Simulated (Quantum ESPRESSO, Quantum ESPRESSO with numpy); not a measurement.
# KScS2 (invented, CuAu-ordered zincblende type): polar coupling, polarons and model mobilities

Wanted: Fröhlich constants, polaron energies and a first estimate of mobilities in KScS2 (invented, CuAu-ordered zincblende type). The cell was relaxed beforehand at this level; its volume lies 14.7 % under that of the starting entry.

Program: Quantum ESPRESSO 7.5. Level of theory: DFT PBE, scalar-relativistic, plane waves, GBRV ultrasoft pseudopotentials. Results are calculated unless marked as measured.

## (1) Starting point

Symmetry: P-4m2, No. 115, tetragonal system. The conventional cell has a = 4.134 Å, b = 4.134 Å, c = 7.229 Å, α = 90.00°, β = 90.00°, γ = 90.00°. Nearest to K lie 4 S at 3.07 Å. Nearest to Sc lie 4 S at 2.47 Å. Nearest to S lie 2 Sc at 2.47 Å and 2 K at 3.07 Å. Farther neighbours and most contacts between anions are not listed.

## (2) Ground state

The self-consistent density of the unstrained cell, on which its band runs build.

Input file scf.in:

```
 &control
    calculation='scf',
    prefix='x',
    outdir='./tmp',
    pseudo_dir='./pseudo',
    tprnfor=.true.,
    tstress=.true.,
 /
 &system
    ibrav=0,
    nat=4,
    ntyp=3,
    ecutwfc=40.0,
    ecutrho=240.0,
    occupations='fixed',
    nbnd=18,
 /
 &electrons
    conv_thr=1.0d-12,
    mixing_beta=0.7,
    electron_maxstep=100,
 /
ATOMIC_SPECIES
 K      39.0983  K.upf
 Sc     44.9559  Sc.upf
 S      32.0600  S.upf
CELL_PARAMETERS angstrom
     4.133675339    0.000000000    0.000000000
     0.000000000    4.133675339    0.000000000
     0.000000000    0.000000000    7.229080863
ATOMIC_POSITIONS crystal
 K      0.000000000   0.000000000   0.000000000
 Sc     0.500000000   0.500000000   0.500000000
 S      0.000000000   0.500000000   0.313991545
 S      0.500000000   0.000000000   0.686008455
K_POINTS automatic
 6 6 4 0 0 0
```

On the command line:

```bash
OMP_NUM_THREADS=1 mpirun -n 4 pw.x -nk 4 -in scf.in > scf.out
```

The program printed:

```text
Program PWSCF v.7.5

     This program is part of the open-source Quantum ESPRESSO suite
     for quantum simulation of materials; please cite
         "P. Giannozzi et al., J. Phys.:Condens. Matter 21 395502 (2009);
         "P. Giannozzi et al., J. Phys.:Condens. Matter 29 465901 (2017);
         "P. Giannozzi et al., J. Chem. Phys. 152 154105 (2020);
     in publications or presentations arising from this work. More details at

     Message from routine setup:
[...]
Total force =     0.000043     Total SCF correction =     0.000001

     Computing stress (Cartesian axis) and pressure

          total   stress  (Ry/bohr**3)                   (kbar)     P=       -1.28
  -0.00001808   0.00000000   0.00000000           -2.66        0.00        0.00
   0.00000000  -0.00001808   0.00000000            0.00       -2.66        0.00
   0.00000000   0.00000000   0.00001015            0.00        0.00        1.49

     Writing all to output data dir ./tmp/x.save/ :
     XML data file, charge density, pseudopotentials, collected wavefunctions

   JOB DONE.
[key lines of the parts left out:]
!    total energy              =    -199.96596027 Ry
convergence has been achieved in  19 iterations
```

It took 22 s on 4 MPI ranks of Arm Neoverse V2, shared host; peak memory 0.12 GiB; 89 s of CPU time.

This step gave:

| Item | Value |
| --- | --- |
| free energy | -2720.6755 eV |
| energy per atom | -680.1689 eV |
| volume per atom | 30.88 Å³ |
| pressure | -0.1277 GPa |
| gap on the ground-state mesh | 2.633 eV |

At this level the gap is 2.63 eV on the k-mesh of the self-consistent run, which can miss the band edges.

## (3) Effective masses

The curvature is taken from levels at small steps around each extremum, in 13 directions and at two step lengths.

Input file bands.in:

```
 &control
  verbosity = 'high'
    calculation='bands',
    prefix='x',
    outdir='./tmp',
    pseudo_dir='./pseudo',
 /
 &system
  nbnd = 26
    ibrav=0,
    nat=4,
    ntyp=3,
    ecutwfc=40.0,
    ecutrho=240.0,
    occupations='fixed',
 /
 &electrons
  diago_full_acc = .true.
  diago_thr_init = 1.0d-9
    conv_thr=1.0d-12,
    mixing_beta=0.7,
    electron_maxstep=100,
 /
ATOMIC_SPECIES
 K      39.0983  K.upf
 Sc     44.9559  Sc.upf
 S      32.0600  S.upf
CELL_PARAMETERS angstrom
     4.133675339    0.000000000    0.000000000
     0.000000000    4.133675339    0.000000000
     0.000000000    0.000000000    7.229080863
ATOMIC_POSITIONS crystal
 K      0.000000000   0.000000000   0.000000000
 Sc     0.500000000   0.500000000   0.500000000
 S      0.000000000   0.500000000   0.313991545
 S      0.500000000   0.000000000   0.686008455
K_POINTS crystal
 212
  -0.500000000 -0.500000000 -0.500000000 1
  -0.473684205 -0.500000000 -0.500000000 1
  -0.500000000 -0.473684205 -0.500000000 1
  -0.500000000 -0.500000000 -0.453978242 1
  -0.481391923 -0.481391923 -0.500000000 1
  -0.481391923 -0.518608077 -0.500000000 1
  -0.481391923 -0.500000000 -0.467457703 1
  -0.481391923 -0.500000000 -0.532542297 1
      [... 204 more points cut here ...]
```

On the command line:

```bash
OMP_NUM_THREADS=1 mpirun -n 4 pw.x -nk 4 -in bands.in > bands.out
```

The program printed:

```text
[banner, memory and clock lines left out]
Program PWSCF v.7.5

     Atomic positions and unit cell read from directory:
     ./tmp/x.save/

     Message from routine setup:
     using ibrav=0 with symmetry is DISCOURAGED, use correct ibrav instead

     G-vector sticks info

     bravais-lattice index     =            0
     lattice parameter (alat)  =       7.8115  a.u.
     unit-cell volume          =     833.5898 (a.u.)^3
     number of atoms/cell      =            4
     number of atomic types    =            3
     number of electrons       =        32.00
[...]
k =-0.4737-0.5000-0.2859 (  3540 PWs)   bands (ev):

[...]
k =-0.5000-0.4737-0.2859 (  3540 PWs)   bands (ev):

[...]
k =-0.5000-0.5000-0.2596 (  3552 PWs)   bands (ev):

[...]
11.5940  11.5940

     [... levels at further points cut ...]
          k =-0.4696-0.5304-0.0304 (  3541 PWs)   bands (ev):

[...]
-7.3399  -7.3345   0.6413   1.0761   1.5041   2.1856   2.1905   2.6904
     5.4953   5.5069   6.2181   6.6249   6.8659   8.2713   9.1816   9.1885
    11.7255  11.9749

     XML data file, pseudopotentials, collected wavefunctions
```

Wall time 83 s (4 MPI ranks); peak memory 0.09 GiB; 5.5 min of CPU time.

This step gave:

* gap: 2.633 eV
* least direct gap at the extrema: 2.793 eV

Principal masses from central differences at 0.008 and 0.03 1/Å; none where several bands meet, where no mass tensor could be fitted or where the gap at the point is too small for a parabola; 0.04 and 0.08 1/Å away from Γ, extrapolated to zero step, since the plane-wave count jumps with k. Band extrema:

```csv
band,point,k1,k2,k3,valleys in the zone,degeneracy,E - E_VBM (eV),direct gap there (eV),m1 (m_e),m2 (m_e),m3 (m_e),DOS mass of one valley (m_e),conductivity mass (m_e),non-parabolicity (1/eV)
conduction,A,-0.5,-0.5,-0.5,1,2,2.633,3.087,-,-,-,-,-,-
conduction,Z,0,0,-0.5,1,1,3.113,3.131,4.45,4.45,4.65,4.51,4.51,-
valence,Γ,0,0,0,1,2,0,3.235,-,-,-,-,-,-
valence,M,-0.5,-0.5,0,1,1,-0.1477,2.793,1.03,11.8,11.8,5.25,2.63,-
```

The refined gap is 2.633 eV, within a few meV of the value on the ground-state mesh.

## (4) Deformation potentials

Levels of different cells share no zero. Differences between bands need none; single edges are taken against the potential at the nuclei and a deep semicore band.

This step: DFT PBE, scalar-relativistic, plane waves, GBRV ultrasoft pseudopotentials (Quantum ESPRESSO with numpy post-processing).

Numbers from this step:

- modulus for uniform scaling (Voigt): 32.4 GPa
- conduction volume potential: 2.172 eV, from the deepest semicore band
- valence volume potential: 2.73 eV, from the deepest semicore band
- longitudinal constants: 50.8, 50.8, 55.7 GPa, along x, y and z of the run's Cartesian frame, ions relaxed
- effective acoustic potentials: 2.26, 3.94 eV, electrons and holes, as the scattering model takes them: the volume part, with a shear part where a uniaxial potential or b and d were obtained; below cubic symmetry the r.m.s. over the strain directions that were run, each counted once
- bulk modulus: 31.4 GPa
- volume deformation potential of the gap: -0.557 eV, dE_gap/dlnV
- pressure coefficient of the gap: 11.5 meV/GPa

Central differences at +-0.01; hydro per unit volume strain; mean over a degenerate set; potential at the nuclei: smooth potential under a Gaussian of 0.2 Å, mean over atoms; neither reference gives absolute potentials. Deformation, by row:

```csv
strain,band,point,kx (Å⁻¹),ky (Å⁻¹),kz (Å⁻¹),"dE/d(strain), from the electrostatic potential at the nuclei (eV)",the same from the deepest semicore band (eV),lowest branch less the mean (eV),highest branch less the mean (eV)
hydro,conduction,A,-0.76,-0.76,-0.435,1.541,2.172,0,0
hydro,conduction,Z,0,0,-0.435,1.023,1.654,-,-
hydro,valence,Γ,0,0,0,2.098,2.73,0,0
xx,conduction,A,-0.76,-0.76,-0.435,0.793,2.002,-0.528,0.528
xx,conduction,Z,0,0,-0.435,0.571,1.78,-,-
xx,valence,Γ,0,0,0,0.991,2.199,-3.536,3.536
zz,conduction,A,-0.76,-0.76,-0.435,3.035,2.443,0,0
zz,conduction,Z,0,0,-0.435,1.985,1.393,-,-
zz,valence,Γ,0,0,0,4.296,3.704,0,0
```

One per cent more volume, by uniform scaling, moves the gap of 2.63 eV by -6 meV.

## (5) Zone-centre phonons and dielectric response

Polar scattering is set by the two dielectric constants and the longitudinal optical modes, which linear response at the zone centre gives.

This step: DFT PBE, scalar-relativistic, plane waves, GBRV ultrasoft pseudopotentials (Quantum ESPRESSO 7.5).

Input file ph.in:

```
phonons
 &inputph
    prefix='x',
    outdir='./tmp',
    fildyn='g.dyn',
    tr2_ph=1.0d-16,
    epsil=.true.,
 /
0.000000000 0.000000000 0.000000000
```

scf.in is that of step 2.

On the command line:

```bash
OMP_NUM_THREADS=1 mpirun -n 4 ph.x -nk 4 -in ph.in > ph.out
```

The program printed:

```text
[banner, memory and clock lines left out]
Program PHONON v.7.5

     ./tmp/x.save/

     IMPORTANT: XC functional enforced from input :
     Exchange-correlation= PBE
                           (   1   4   3   4   0   0   0)
     Any further DFT definition will be discarded
     Please, verify this is what you really want

     G-vector sticks info

     Check: negative core charge=   -0.000002
     Reading collected, re-writing distributed wavefunctions in ./tmp/

     Number and degeneracy of irreps per q-point
       N         xq(1)         xq(2)         xq(3)   N irreps
[...]
**************************************************************************

     Mode symmetry, D_2d (-42m) point group:

     freq (   1-   1) =          4.6  [cm-1]   --> B_2  X_3  W_2   I+R
     freq (   2-   3) =         19.0  [cm-1]   --> E    X_5  W_3   I+R
     freq (   4-   5) =         70.9  [cm-1]   --> E    X_5  W_3   I+R
     freq (   6-   7) =        154.3  [cm-1]   --> E    X_5  W_3   I+R
     freq (   8-   8) =        173.8  [cm-1]   --> B_2  X_3  W_2   I+R
     freq (   9-   9) =        261.9  [cm-1]   --> A_1  X_1  W_1   R
     freq (  10-  11) =        305.3  [cm-1]   --> E    X_5  W_3   I+R
     freq (  12-  12) =        342.1  [cm-1]   --> B_2  X_3  W_2   I+R
```

Run time: 9 min. Hardware: 4 MPI ranks; peak memory 0.15 GiB.

ε∞:

```
4.15 0.00 0.00
0.00 4.15 0.00
0.00 0.00 3.22
```

Born charge (rows field, columns displacement), before the sum rule (e), principal values of the symmetric part by kind of site:

```csv
atom,atoms with these values,low,middle,high,mean
K1,1,0.92,0.92,1.64,1.16
Sc2,1,1.35,3.52,3.52,2.80
S3,2,-3.43,-1.50,-1.02,-1.99
```

In full for Sc2:

```
3.52 0.00 0.00
0.00 3.52 0.00
0.00 0.00 1.35
```

Normalised displacements of the dynamical-matrix file; no sum rule. The modes at Γ (shares of kinetic energy by element, %):

```csv
mode,frequency (cm⁻¹),symmetry,K %,Sc %,S %
1,4.6,B_2 X_3 W_2 I+R,26,30,43
2,19.0,E X_5 W_3 I+R,28,30,42
3,19.0,E X_5 W_3 I+R,28,30,42
4,70.9,E X_5 W_3 I+R,47,24,29
5,70.9,E X_5 W_3 I+R,47,24,29
6,154.3,E X_5 W_3 I+R,26,1,73
7,154.3,E X_5 W_3 I+R,26,1,73
8,173.8,B_2 X_3 W_2 I+R,74,10,16
9,261.9,A_1 X_1 W_1 R,0,0,100
10,305.3,E X_5 W_3 I+R,0,45,55
11,305.3,E X_5 W_3 I+R,0,45,55
12,342.1,B_2 X_3 W_2 I+R,0,59,41
```

Displacements in mode 3 (19.0 cm⁻¹), the largest set to 1:
```
K1  -1.00  0.71  0.00
Sc2 -0.97  0.69  0.00
S3  -0.96  0.69  0.00
S4  -0.97  0.69  0.00
```

Displacements in mode 4 (70.9 cm⁻¹), the largest set to 1:
```
K1  -0.26 -1.00  0.00
Sc2  0.18  0.67  0.00
S3   0.20 -0.43  0.00
S4  -0.11  0.75  0.00
```

The three lowest modes stand at up to 19 cm⁻¹ in size, where pure translations would give zero.

## (6) dynmat.x

The dynamical matrix is diagonalised with the sum rule, and the modes' dipoles give the ionic part of the static constant.

Input file dynmat.in:

```
 &input
    fildyn='g.dyn',
    asr='simple',
    fileig='dynmat.eig',
    lperm=.true.,
 /
```

On the command line:

```bash
dynmat.x -in dynmat.in > dynmat.out
```

The program printed:

```text
[banner, memory and clock lines left out]
Program DYNMAT v.7.5

     Reading Dynamical Matrix from file g.dyn
     ...Force constants read
     ...epsilon and Z* read
     A direction for q was not specified:TO-LO splitting will be absent

     Polarizability (A^3 units)
     multiply by 0.513852 for Clausius-Mossotti correction
        30.915798    0.000000    0.000000
         0.000000   30.915798    0.000000
         0.000000    0.000000   21.867309

     IR activities are in (D/A)^2/amu units

# mode   [cm-1]    [THz]      IR
    1     -0.00   -0.0000    0.0000
[...]
freq (    8) =       5.210519 [THz] =     173.804204 [cm-1]
[...]
freq (    9) =       7.848376 [THz] =     261.793655 [cm-1]
[...]
freq (   10) =       9.131769 [THz] =     304.603016 [cm-1]
[...]
freq (   11) =       9.131769 [THz] =     304.603016 [cm-1]
[...]
freq (   12) =      10.254346 [THz] =     342.048178 [cm-1]
[...]
(  0.000000   0.000000     0.000000   0.000000     0.494591   0.000000   )
 (  0.000000   0.000000     0.000000   0.000000     0.494591   0.000000   )
 **************************************************************************
```

The job ended after 0.47 s (1 thread; peak memory 0.15 GiB).

Unit eigenvectors of the mass-weighted matrix after the sum rule; no LO-TO term. Modes at Γ, with each element's share of the kinetic energy:

```csv
mode,frequency (cm⁻¹),symmetry,K %,Sc %,S %
1,0.0,B_2 X_3 W_2 I+R,26,30,43
2,0.0,E X_5 W_3 I+R,26,30,43
3,0.0,E X_5 W_3 I+R,26,30,43
4,68.9,E X_5 W_3 I+R,47,24,29
5,68.9,E X_5 W_3 I+R,47,24,29
6,152.6,E X_5 W_3 I+R,27,1,72
7,152.6,E X_5 W_3 I+R,27,1,72
8,173.8,B_2 X_3 W_2 I+R,74,10,16
9,261.8,A_1 X_1 W_1 R,0,0,100
10,304.6,E X_5 W_3 I+R,0,45,55
11,304.6,E X_5 W_3 I+R,0,45,55
12,342.0,B_2 X_3 W_2 I+R,0,59,41
```

Displacements in mode 5 (68.9 cm⁻¹), the largest set to 1:
```
K1  -0.80  1.00  0.00
Sc2  0.53 -0.66  0.00
S3   0.59  0.45  0.00
S4  -0.36 -0.74  0.00
```

Displacements in mode 8 (173.8 cm⁻¹), the largest set to 1:
```
K1   0.00  0.00  1.00
Sc2  0.00  0.00 -0.35
S3   0.00  0.00 -0.37
S4   0.00  0.00 -0.37
```

Each mode apart, no LO-TO term. Lines of the infrared spectrum (strongest = 100):

```csv
position (cm⁻¹),lines merged,label,"IR intensity, relative"
69,2,E X_5 W_3 I+R,0.8
153,2,E X_5 W_3 I+R,5.6
174,1,B_2 X_3 W_2 I+R,7.4
262,1,A_1 X_1 W_1 R,0.0
305,2,E X_5 W_3 I+R,100
342,1,B_2 X_3 W_2 I+R,12
```

ε₀ (ions relaxed, fixed cell):

```
8.05 0.00 0.00
0.00 8.05 0.00
0.00 0.00 5.02
```

The highest mode in this list at Γ, 342.0 cm⁻¹, has its largest share on Sc (59 % of the kinetic energy). The strongest infrared line lies at 305 cm⁻¹ (E X_5 W_3 I+R), followed by 342 (B_2 X_3 W_2 I+R) and 174 (B_2 X_3 W_2 I+R).

(Continued in part 2 of 2.)

[Launcher and loader lines and one remark on files are left out of these logs.]

[Logs are printed without paths, hosts, clocks, repeated set-up lines and the standing remarks that a program may print on its own settings, such as how far it seeks lower states.]

[Hosts, paths, dates, database ids (printed as entryN), source tags and the programs' standing remarks are cut or masked in the printed files.]
